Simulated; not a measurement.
**NaCdCl3 (model cell, started as cubic perovskite with Cd in the octahedra): phonon inputs changed**

Aim: a phonon run on NaCdCl3 (model cell, started as cubic perovskite with Cd in the octahedra) at the usual settings, then tests of other inputs against it.

Calculated with an electronic-structure code; DFT r2SCAN, scalar-relativistic, plane waves, PAW; PAW set soft_1.

The structure was built from a prototype and need not be the compound's stable phase.

## (1) The structure

It takes space group Pm-3m (No. 221, cubic). Conventional cell: a = 5.170 Å, b = 5.170 Å, c = 5.170 Å, α = 90.00°, β = 90.00°, γ = 90.00°. Na has 12 Cl at 3.66 Å nearest. Nearest to Cd lie 6 Cl at 2.58 Å. Nearest to Cl lie 2 Cd at 2.58 Å. Farther neighbours and most contacts between anions are not listed.

As a file:

```cif
data_structure
_symmetry_space_group_name_H-M 'P 1'
_symmetry_Int_Tables_number 1
_cell_length_a 5.1696
_cell_length_b 5.1696
_cell_length_c 5.1696
_cell_angle_alpha 90.000
_cell_angle_beta 90.000
_cell_angle_gamma 90.000
_cell_volume 138.16
loop_
_atom_site_label
_atom_site_type_symbol
_atom_site_fract_x
_atom_site_fract_y
_atom_site_fract_z
_atom_site_occupancy
Na1 Na 0.00000 0.00000 0.00000 1
Cd2 Cd 0.50000 0.50000 0.50000 1
Cl3 Cl 0.50000 0.50000 0.00000 1
Cl4 Cl 0.50000 0.00000 0.50000 1
Cl5 Cl 0.00000 0.50000 0.50000 1
```

## (2) Zone-centre response

The cell comes from relaxations at this level that are not shown. The zone centre comes first: it holds the modes that light can see, as far as symmetry allows. The response to a homogeneous field gives the Born charges and the dielectric tensor.

File input.yaml:

```yaml
crystal:
  lattice:
    - [5.169590516, 0.0, 0.0]
    - [0.0, 5.169590516, 0.0]
    - [0.0, 0.0, 5.169590516]
  atoms:
    - { symbol: Na, position: [0.0, 0.0, 0.0] }
    - { symbol: Cd, position: [0.5, 0.5, 0.5] }
    - { symbol: Cl, position: [0.5, 0.5, 0.0] }
    - { symbol: Cl, position: [0.5, 0.0, 0.5] }
    - { symbol: Cl, position: [0.0, 0.5, 0.5] }
kpoints:
  mp_grid: { grid: [6, 6, 6] }
hamiltonian:
  xc: r2scan
  pseudopotentials: { kind: paw, paw: { folder: soft_1 } }
scf:
  occupations: { method: fixed }
output:
  eigenvalues: true
phonons:
  method: dfpt
  dielectric: true
  rigid_motions: translations
```

On the command line:

```
> dft run input.yaml --threads 4 --pin off --max-ram 16384MiB --backend cpu --events-out ev --progress --plain --runs-dir out
```

Numbers of over 12 decimals in the logs are rounded to 6 here.

The program printed:

```text
Engine: dft, aarch64-unknown-linux-gnu
Pseudopotentials: kind: paw
Pseudopotential: Na, paw, valence charge 9, recommended cutoff 500 eV (meta_gga), soft_1/Na.paw
Pseudopotential: Cd, paw, valence charge 20, recommended cutoff 500 eV (meta_gga), soft_1/Cd.paw
Pseudopotential: Cl, paw, valence charge 7, recommended cutoff 500 eV (meta_gga), soft_1/Cl.paw
Functional definition: r2SCAN
  parameter k0 = 0.174
  parameter k1 = 0.065
  parameter a1 = 4.9479
  exchange = r2scan_x(k0 = k0, k1 = k1, a1 = a1)
  correlation = r2scan_c
Crystal: 5 atoms, lattice volume = 138.156 Å³
Basis set: ecut = 500 eV, 3431 PW (Γ), exchange–correlation on 400×400×400 points (1000 copies of the dense FFT grid, shifted against one another)
Bands: 30, of which v1, the nominal top of the filled ones, is band 25 counted from 1 (24 counted from 0)
Symmetry: 48 space group operations
k-points: 80 of 216 (irreducible under 2 space group operations, time reversal used)
Non-local potential: Na, projectors of the file, l = 0: 3, l = 1: 2, l = 2: 1
Non-local potential: Cd, projectors of the file, l = 0: 3, l = 1: 2, l = 2: 2, l = 3: 1
Non-local potential: Cl, projectors of the file, l = 0: 2, l = 1: 2, l = 2: 1
PAW form: soft (Blöchl's): semilocal exchange-correlation on the pseudo side does not see the compensation charge
PAW frozen core: Na, regenerated for the run's functional (the file was generated under x = pbe(κ = 0.804, μ = 0.219515), c = pbe(β = 0.066725))
PAW frozen core: Cd, regenerated for the run's functional (the file was generated under x = pbe(κ = 0.804, μ = 0.219515), c = pbe(β = 0.066725))
PAW frozen core: Cl, regenerated for the run's functional (the file was generated under x = pbe(κ = 0.804, μ = 0.219515), c = pbe(β = 0.066725))
PAW one-centre angular grid: Na, 302 points (default); XC on 317 of its mesh's 2451 points in the sphere
PAW one-centre angular grid: Cd, 590 points (default); XC on 160 Gauss nodes
PAW one-centre angular grid: Cl, 302 points (default); XC on 160 Gauss nodes
Initial density: superposition of atomic densities (chi_scale 0.1, normalization cell, long waves kept (reshape's long-wave potential 0.01 eV rms))
Initial wavefunctions: pseudopotential atomic-orbital guess
Functional: x = r2scan, c = r2scan; τ floored in thin density (d = 2e-4 eV/Å³)
SCF iter   1: F=—  HF=-13016.865731 eV  |F-HF|=—  |Δ(HF+E_count)|=         —  Δρ=6.69e-2  dr2=5.35e0  dr2_τ=1.29e-2  ethr=3.10e-3  ⟨swp⟩=5.0  Hψ=8768  notcnv=0  defer=225
preconditioner: auto → Resta (q_TF=auto, 2.303 Å⁻¹)  ε∞=3.0  [insulator: Δε(μ)=1.446 eV  Ē_g=12.932 eV  n_scr=26 (ndim 8)  ℏωp=18.4 eV  f_vac=0.056  ε∞_Penn≈3.0]
SCF iter   2: F=—  HF=-13014.963367 eV  |F-HF|=—  |Δ(HF+E_count)|=    1.90e0  Δρ=1.90e-2  dr2=4.72e-1  dr2_τ=7.40e-2  ethr=3.10e-3  ⟨swp⟩=3.0  Hψ=5516  notcnv=0  defer=226
SCF iter   3: F=—  HF=-13014.886473 eV  |F-HF|=—  |Δ(HF+E_count)|=   7.69e-2  Δρ=7.00e-3  dr2=6.16e-2  dr2_τ=2.14e-3  ethr=9.44e-4  ⟨swp⟩=3.0  Hψ=4269  notcnv=0  defer=238
SCF iter   4: F=—  HF=-13014.892054 eV  |F-HF|=—  |Δ(HF+E_count)|=   5.58e-3  Δρ=1.23e-3  dr2=2.48e-3  dr2_τ=1.50e-4  ethr=1.23e-4  ⟨swp⟩=3.0  Hψ=4956  notcnv=0  defer=238
SCF iter   5: F=—  HF=-13014.893210 eV  |F-HF|=—  |Δ(HF+E_count)|=   1.16e-3  Δρ=4.20e-4  dr2=1.85e-4  dr2_τ=1.23e-5  ethr=4.95e-6  ⟨swp⟩=3.0  Hψ=4242  notcnv=0  defer=238
SCF iter   6: F=—  HF=-13014.893395 eV  |F-HF|=—  |Δ(HF+E_count)|=   1.86e-4  Δρ=6.57e-5  dr2=5.60e-6  dr2_τ=7.85e-7  ethr=3.70e-7  ⟨swp⟩=2.0  Hψ=4136  notcnv=0  defer=238
SCF iter   7: F=—  HF=-13014.893410 eV  |F-HF|=—  |Δ(HF+E_count)|=   1.47e-5  Δρ=1.33e-5  dr2=2.93e-7  dr2_τ=2.12e-8  ethr=1.12e-8  ⟨swp⟩=2.0  Hψ=3971  notcnv=0  defer=232
SCF iter   8: F=—  HF=-13014.893415 eV  |F-HF|=—  |Δ(HF+E_count)|=   5.18e-6  Δρ=4.47e-6  dr2=2.99e-8  dr2_τ=2.76e-9  ethr=5.87e-10  ⟨swp⟩=2.0  Hψ=4071  notcnv=0  defer=206
SCF iter   9: F=—  HF=-13014.893415 eV  |F-HF|=—  |Δ(HF+E_count)|=   1.26e-8  Δρ=8.06e-7  dr2=9.55e-10  dr2_τ=1.81e-10  ethr=5.99e-11  ⟨swp⟩=2.0  Hψ=3996  notcnv=0  defer=206
SCF iter  10: F=-13014.893415 eV  HF=-13014.893415 eV  |F-HF|=7.28e-11  |Δ(HF+E_count)|=   1.06e-9  Δρ=1.64e-7  dr2=5.25e-11  dr2_τ=2.21e-12  ethr=1.00e-12  ⟨swp⟩=16.9  Hψ=17495  notcnv=0
SCF 1 converged in 10 iterations: F = -13014.893415 eV  dr2 = 5.25e-11
  greatest PAW one-centre occupation: 1.002 electrons in one spin orbital (limit 2), on the Na atom at site 0 (counted from 0), in its partial waves of l = 0
DFPT response loops at Γ: preconditioner auto → none (the input reference at scf.mixing.eps_inf says where Resta's filter doesn't serve); β = 0.50; Broyden in place of MSR1
── the response to a field inside a basis, on 6×6×6 k-points: an SCF that follows is theirs, and a resumed run solves both again ──
Bands: 26, of which v1, the nominal top of the filled ones, is band 25 counted from 1 (24 counted from 0)
k-points: 10 of 216
Initial density: handed on by an earlier stage of this run
Initial wavefunctions: pseudopotential atomic-orbital guess (no wavefunctions were taken with the density)
Eigensolver: Dense (10 Hₖ)
SCF iter   1: F=—  HF=-13014.847143 eV  |F-HF|=—  |Δ(HF+E_count)|=         —  Δρ=3.01e-4  dr2=2.48e-5  dr2_τ=2.67e-5  ethr=1.00e-1
preconditioner: auto → Resta (q_TF=auto, 2.303 Å⁻¹)  ε∞=4.1  [insulator: Δε(μ)=3.124 eV  Ē_g=10.524 eV  n_scr=26 (ndim 8)  ℏωp=18.4 eV  f_vac=0.219  ε∞_Penn≈4.1]
SCF iter   2: F=—  HF=-13014.847170 eV  |F-HF|=—  |Δ(HF+E_count)|=   2.69e-5  Δρ=1.58e-4  dr2=6.65e-6  dr2_τ=2.14e-6  ethr=4.97e-8
SCF iter   3: F=—  HF=-13014.847181 eV  |F-HF|=—  |Δ(HF+E_count)|=   1.09e-5  Δρ=1.43e-5  dr2=2.25e-7  dr2_τ=2.63e-8  ethr=1.33e-8
SCF iter   4: F=-13014.847181 eV  HF=-13014.847181 eV  |F-HF|=1.32e-8  |Δ(HF+E_count)|=   8.51e-8  Δρ=4.44e-6  dr2=3.98e-8  dr2_τ=2.07e-9  ethr=4.51e-10
SCF 1 converged in 4 iterations: F = -13014.847181 eV  dr2 = 3.98e-8
DFPT response loops at Γ: mixed as the last ones told, above
SCF converged after 10 iterations
Free energy (F): -13014.893415 eV
Harris-Foulkes:  -13014.893415 eV  (|F-HF|=7.28e-11)
Internal energy: -13014.893415 eV  (E = F + TS)
E sigma→0 (E₀):  -13014.893415 eV
Fermi energy:    1.932138 eV
--- Per-component energies (eV) ---
  E_band       = -918.343983
  E_kinetic    = 1011.273441
  E_local      = -7014.424055  (includes V_loc(G=0)·N_el)
  E_nonlocal   = 496.725281
  E_hartree    = 2951.079679
  E_xc         = -493.621832
  E_vxc        = -651.433693  (∫ρ·V_xc dr)
  E_paw        = -6423.840109  (= ΣΔE_a)
  E_vpaw       = -702.340896  (= ΣTr[D̂ρ^β])
  E_aug_tail   = 0.000003  (compensation charges beyond the density's cutoff)
  E_vtau       = 39.696793  (kinetic-family band-sum trace: ∫τ·v_τ [+ j·A + Jᵃ·Aᵃ] dr)
  E_ewald      = -3541.085570
  E_core_change = -1.000252  (= ΣΔE_core)
  E_smearing   = -0.000000  (= −TS)
  E_closure    = 0.000000  (closes the sum)
  Σ components = -13014.893415   (vs F -13014.893415, Δ=0.00e0)
--- Band table (eV; the first three rows and the last of 80) ---
  k-point 0: bands = [... 21 lower, 0.9713, 1.1072, 1.1072, 1.1072, 4.5247, 6.4476, 10.4231, 10.4231, ... 1 higher]
  k-point 1: bands = [... 21 lower, 0.9469, 0.9469, 1.0846, 1.0846, 5.0534, 6.7244, 10.2286, 10.7348, ... 1 higher]
  k-point 2: bands = [... 21 lower, 0.8648, 0.8648, 1.0646, 1.0646, 6.2813, 7.4458, 9.5548, 11.2896, ... 1 higher]
  k-point 79: bands = [... 21 lower, 1.6157, 1.6157, 1.9321, 1.9321, 7.3886, 9.0814, 9.0814, 9.0814, ... 1 higher]
--- Phonons (Γ-DFPT): 4 representative perturbations + reference, on 80 of 216 k-points (Σ response iterations 26) ---
  k mesh reduced under 2 symmetry operations, with k and −k counted as one. Each operation leaves every solved perturbation unchanged. A smaller set is not considered because the functional reads the kinetic-energy density
  ASR residual: 1.758e-5 → 0.000e0 eV/Å²; symmetrization residual: 1.007e-5 eV/Å²
  ASR residual per site (eV/Å²): 1.76e-5 1.55e-5 1.48e-5 1.48e-5 1.48e-5
  Γ frequencies (cm⁻¹): -92.78 -92.78 -92.78 0.00 0.00 0.00 11.13 11.13 11.13 75.55 75.55 75.55 266.84 266.84 266.84
  ε∞ (high-frequency dielectric tensor):
        2.899139     0.000000     0.000000
        0.000000     2.899139     0.000000
        0.000000     0.000000     2.899139
  softest optical mode at Γ: -92.78 cm⁻¹; the repairs (sum rule, projections) moved no ω² at Γ by more than (1.41 cm⁻¹)²
  Born effective charges Z* (e; rows j = field, columns β = displacement):
    site 0:
         1.27911    0.00000    0.00000
         0.00000    1.27911    0.00000
         0.00000    0.00000    1.27911
    site 1:
         2.59235   -0.00000   -0.00000
        -0.00000    2.59235    0.00000
         0.00000    0.00000    2.59235
    site 2:
        -0.86197    0.00000    0.00000
        -0.00000   -0.86197    0.00000
         0.00000    0.00000   -2.14752
    site 3:
        -0.86197    0.00000    0.00000
         0.00000   -2.14752    0.00000
         0.00000    0.00000   -0.86197
    site 4:
        -2.14752   -0.00000   -0.00000
        -0.00000   -0.86197    0.00000
         0.00000    0.00000   -0.86197
  Z* charge neutrality: 1.273e-4 e pre-enforcement
  solved inside a basis spanned on kpoints, on 6×6×6 k-points, its susceptibility summed on 10×10×10: ε∞ is read to err by 7.2e-3, Z* by 2.2e-2 e (field_mesh: kpoints solves on kpoints); Z* is corrected for what the basis lacks
  optical modes at Γ without the LO–TO term, one row a degenerate level:
      ω (cm⁻¹)  modes    IR ((D/Å)²/amu)
        -92.78      3             9.1441
         11.13      3             0.0000
         75.55      3             1.8902
        266.84      3             9.9343
  optical modes at Γ + LO–TO along q̂ = [1.0000, 0.0000, 0.0000]:
      ω (cm⁻¹)  modes    IR ((D/Å)²/amu)
        -92.78      2             6.0961
         11.13      3             0.0000
         12.42      1             0.5802
         75.55      2             1.2602
        110.38      1             1.5315
        266.84      2             6.6229
        305.27      1             4.8778
  optical modes at Γ + LO–TO along q̂ = [0.0000, 1.0000, 0.0000]:
      ω (cm⁻¹)  modes    IR ((D/Å)²/amu)
        -92.78      2             6.0961
         11.13      3             0.0000
         12.42      1             0.5802
         75.55      2             1.2602
        110.38      1             1.5315
        266.84      2             6.6229
        305.27      1             4.8778
  optical modes at Γ + LO–TO along q̂ = [0.0000, 0.0000, 1.0000]:
      ω (cm⁻¹)  modes    IR ((D/Å)²/amu)
        -92.78      2             6.0961
         11.13      3             0.0000
         12.42      1             0.5802
         75.55      2             1.2602
        110.38      1             1.5315
        266.84      2             6.6229
        305.27      1             4.8778
```

Elapsed: 4.8 min, on 4 threads of Arm Neoverse V2, shared host; peak memory 14 GiB; 19 min of CPU time.

In the SCF lines HF is the Harris–Foulkes energy and dr2 the Hartree energy of the density residual, in eV; the loop may stop once dr2 is under the threshold and the program's other checks hold. Hψ counts applications of the Hamiltonian.

Numbers from this step:

| Item | Value |
| --- | --- |
| gap on the k-mesh | 2.593 eV |
| volume per atom | 27.63 Å³ |
| sum-rule residual before enforcement | 1.76e-5 eV/Å² |
| miss of the charge sum rule | 1.27e-4 e |
| estimated error of the dielectric tensor | 0.007210 |
| estimated error of the Born charges | 0.02189 e |
| point group | m-3m |
| highest optical mode at the zone centre (no LO-TO term) | 266.8 cm⁻¹ |
| lowest optical zone-centre mode | -92.78 cm⁻¹ |
| mean high-frequency dielectric constant | 2.899 |
| largest Born charge (third of the trace) | 2.592 e |
| top of the zone-centre spectrum with the field | 305.3 cm⁻¹ |

Without the LO-TO term. Patterns of degenerate modes are one choice out of their space. The modes at Γ (shares of kinetic energy by element, %) (negative means imaginary):

| mode | frequency (cm⁻¹) | symmetry | Na % | Cd % | Cl % |
| --- | --- | --- | --- | --- | --- |
| 1 | -92.8 | T1u | 77 | 0 | 23 |
| 2 | -92.8 | T1u | 77 | 0 | 23 |
| 3 | -92.8 | T1u | 77 | 0 | 23 |
| 4 | 0.0 | acoustic | 10 | 47 | 44 |
| 5 | 0.0 | acoustic | 10 | 46 | 44 |
| 6 | 0.0 | acoustic | 10 | 46 | 44 |
| 7 | 11.1 | T2u | 0 | 0 | 100 |
| 8 | 11.1 | T2u | 0 | 0 | 100 |
| 9 | 11.1 | T2u | 0 | 0 | 100 |
| 10 | 75.5 | T1u | 13 | 42 | 45 |
| 11 | 75.5 | T1u | 13 | 42 | 45 |
| 12 | 75.5 | T1u | 13 | 42 | 45 |
| 13 | 266.8 | T1u | 0 | 12 | 88 |
| 14 | 266.8 | T1u | 0 | 12 | 88 |
| 15 | 266.8 | T1u | 0 | 12 | 88 |

Displacements in mode 3 (-92.8 cm⁻¹), the largest set to 1:
```
Na1 -0.01  0.36  1.00
Cd2  0.00  0.00  0.01
Cl3  0.00 -0.11 -0.07
Cl4  0.00 -0.03 -0.31
Cl5  0.00 -0.11 -0.31
```

Displacements in mode 10 (75.5 cm⁻¹), the largest set to 1:
```
Na1  0.19 -0.96 -0.70
Cd2 -0.15  0.77  0.56
Cl3  0.19 -1.00  0.13
Cl4  0.19  0.18 -0.73
Cl5 -0.04 -1.00 -0.73
```

Before it was imposed, the acoustic sum rule was missed by 1.8e-5 eV/Å² and the charge sum rule by 1.3e-4 e. Small misses are needed for a sound result but don't prove that mesh and cutoff are converged. The lowest optical mode is imaginary, 92.8i cm⁻¹, so the energy falls along it.

## (3) Phonons on a q mesh

Stability and thermal properties need the whole zone. Linear response on a 2×2×2 q mesh gives force constants as far as a supercell of that size would, and the tensors from the zone-centre run are typed in so that the long-range dipole term is interpolated apart.

input.yaml, the sections that differ from step 2:

```yaml
phonons:
  method: dfpt
  qmesh: [2, 2, 2]
  temperatures: { t_max: 1000, t_step: 50 }
  qpath:
    path:
      - [[0.0, 0.0, 0.0], [0.0, 0.5, 0.0], [0.5, 0.5, 0.0], [0.0, 0.0, 0.0], [0.5, 0.5, 0.5], [0.0, 0.5, 0.0]]
      - [[0.5, 0.5, 0.5], [0.5, 0.5, 0.0]]
    npoints: 10
  non_analytic_term:
    high_frequency_dielectric_tensor: [[2.8991, 0.0, 0.0], [0.0, 2.8991, 0.0], [0.0, 0.0, 2.8991]]
    born_effective_charges:
      - { species: Na, tensor: [[1.2791, 0.0, 0.0], [0.0, 1.2791, 0.0], [0.0, 0.0, 1.2791]] }
      - { species: Cd, tensor: [[2.5923, 0.0, 0.0], [0.0, 2.5923, 0.0], [0.0, 0.0, 2.5923]] }
      - { species: Cl, tensor: [[-0.862, 0.0, 0.0], [0.0, -0.862, 0.0], [0.0, 0.0, -2.1475]] }
      - { species: Cl, tensor: [[-0.862, 0.0, 0.0], [0.0, -2.1475, 0.0], [0.0, 0.0, -0.862]] }
      - { species: Cl, tensor: [[-2.1475, 0.0, 0.0], [0.0, -0.862, 0.0], [0.0, 0.0, -0.862]] }
    source: "zone-centre run at this cell"
# crystal, kpoints, hamiltonian, scf, output: as in step 2
```

The program printed:

```text
[...]
Crystal: 5 atoms, lattice volume = 138.156 Å³
Basis set: ecut = 500 eV, 3431 PW (Γ), exchange–correlation on 400×400×400 points (1000 copies of the dense FFT grid, shifted against one another)
Bands: 30, of which v1, the nominal top of the filled ones, is band 25 counted from 1 (24 counted from 0)
Symmetry: 48 space group operations
k-points: 80 of 216 (irreducible under 2 space group operations, time reversal used)
[...]
SCF iter   1: F=—  HF=-13016.865731 eV  |F-HF|=—  |Δ(HF+E_count)|=         —  Δρ=6.69e-2  dr2=5.35e0  dr2_τ=1.29e-2  ethr=3.10e-3  ⟨swp⟩=5.0  Hψ=8768  notcnv=0  defer=225
[...]
SCF iter  11: F=-13014.893415 eV  HF=-13014.893415 eV  |F-HF|=5.46e-12  |Δ(HF+E_count)|=  8.00e-11  Δρ=2.79e-8  dr2=1.37e-12  dr2_τ=5.51e-14  ethr=1.00e-12  ⟨swp⟩=15.7  Hψ=15916  notcnv=0
SCF 1 converged in 11 iterations: F = -13014.893415 eV  dr2 = 1.37e-12
[...]
NSCF: frozen V_eff on 20 k-points
[...]
SCF converged after 11 iterations
Free energy (F): -13014.893415 eV
[...]
Internal energy: -13014.893415 eV  (E = F + TS)
E sigma→0 (E₀):  -13014.893415 eV
Fermi energy:    1.932141 eV
[...]
--- Band table (eV; the first three rows and the last of 80) ---
  k-point 0: bands = [... 21 lower, 0.9713, 1.1072, 1.1072, 1.1072, 4.5247, 6.4476, 10.4231, 10.4231, ... 1 higher]
  k-point 1: bands = [... 21 lower, 0.9469, 0.9469, 1.0846, 1.0846, 5.0534, 6.7244, 10.2286, 10.7348, ... 1 higher]
  k-point 2: bands = [... 21 lower, 0.8648, 0.8648, 1.0646, 1.0646, 6.2813, 7.4458, 9.5548, 11.2896, ... 1 higher]
  k-point 79: bands = [... 21 lower, 1.6157, 1.6157, 1.9321, 1.9321, 7.3886, 9.0814, 9.0814, 9.0814, ... 1 higher]
[...]
ASR residual: 6.859e-5 → 0.000e0 eV/Å²; symmetrization residual: 1.035e-5 eV/Å²
  ASR residual per site (eV/Å²): 6.86e-5 1.77e-5 1.73e-5 1.73e-5 1.73e-5
[...]
--- Phonons (arbitrary-q DFPT): 4 irreducible q on the 2×2×2 mesh ---
  q = [0.0000, 0.0000, 0.0000] (star 1, of the zone-centre solve; hermiticity 2.65e-6, symmetrization 4.70e-8): -92.78 -92.78 -92.78 -0.00 0.00 0.00 11.13 11.13 11.13 75.55 75.55 75.55 266.84 266.84 266.84
  q = [0.0000, 0.0000, -0.5000] (star 3, 9 solved perturbations in 504 linear systems a pass and spin channel, the states on 64 of 216 k-point pairs; hermiticity 2.11e-6, symmetrization 8.87e-12): -84.42 -84.42 -23.05 -23.05 28.94 57.66 61.61 61.61 63.51 63.51 88.58 144.57 266.08 266.08 277.09
[...]
sum rule: each row above includes the acoustic sum rule's correction from the zone centre's row sums; it moved no ω² by more than (0.90 cm⁻¹)²
  mesh force constants: q→R imaginary residual 3.98e-18; ASR residual 6.859e-5 → 0.000e0 eV/Å²; symmetrization residual 8.882e-15 eV/Å²
  interpolated dispersion: 63 rows × 15 modes
  density of states and harmonic sums: on the 12×12×12 q-mesh, interpolated from the force constants of a 2×2×2 supercell (with the dipole–dipole term of supplied tensors)
  largest difference from the sums on the solved wave vectors: F 1.57e-1 eV, S 2.01e-4 and C_V 5.11e-5 eV/K
  zero-point energy: 0.086093 eV/cell   skipped modes (ω ≤ 0): 416, of them read as no rigid motion or as one in doubt: 413 (5.010e0 modes/cell left out, lowest -92.78 cm⁻¹)   left out of the sums: 3.34e-1 of the cell's modes: C_V's classical limit lies that fraction below 3 k_B per atom; for a crystal, a wire or a layer, F and S can be off by more, and a phonons.interpolated_qmesh denser along its periods is the remedy for the sampling
```

The job ended after 16 min (4 threads; peak memory 14 GiB; 64 min of CPU time).

Numbers from this step:

| Property | Result |
| --- | --- |
| sum-rule residual before enforcement | 6.86e-5 eV/Å² |
| lowest frequency on the path | -92.78 cm⁻¹ |
| highest frequency on the path or at a solved wavevector | 318.1 cm⁻¹ |
| lowest mode on the q mesh (acoustic modes at Γ apart) | -92.78 cm⁻¹ |

Frequencies (cm⁻¹) solved at each irreducible wavevector; negative means imaginary. Frequencies by wavevector, by row:

| q in reciprocal lattice units | star | mode 1 | mode 2 | mode 3 | mode 4 | mode 13 | mode 14 | mode 15 |
| --- | --- | --- | --- | --- | --- | --- | --- | --- |
| 0 0 0 | 1 | -92.8 | -92.8 | -92.8 | 0 | 266.8 | 266.8 | 266.8 |
| 0 0 -0.5 | 3 | -84.4 | -84.4 | -23.1 | -23.1 | 266.1 | 266.1 | 277.1 |
| 0 -0.5 -0.5 | 3 | -88.7 | -84.7 | -84.7 | -71.7 | 174.8 | 265.5 | 298.7 |
| -0.5 -0.5 -0.5 | 1 | -88.9 | -88.9 | -88.9 | -86.3 | 173.9 | 173.9 | 318.1 |

Symmetry leaves 4 wavevectors to solve. The lowest mode among them, the acoustic zeros apart, lies at Γ and is imaginary, 92.8i cm⁻¹, so the energy falls along it.

(Continued in part 2 of 2.)

[Logs are printed without paths, hosts, clocks, repeated set-up lines and the standing remarks that a program may print on its own settings, such as how far it seeks lower states.]

[Hosts, paths, dates, database ids (printed as entryN), source tags and the programs' standing remarks are cut or masked in the printed files.]
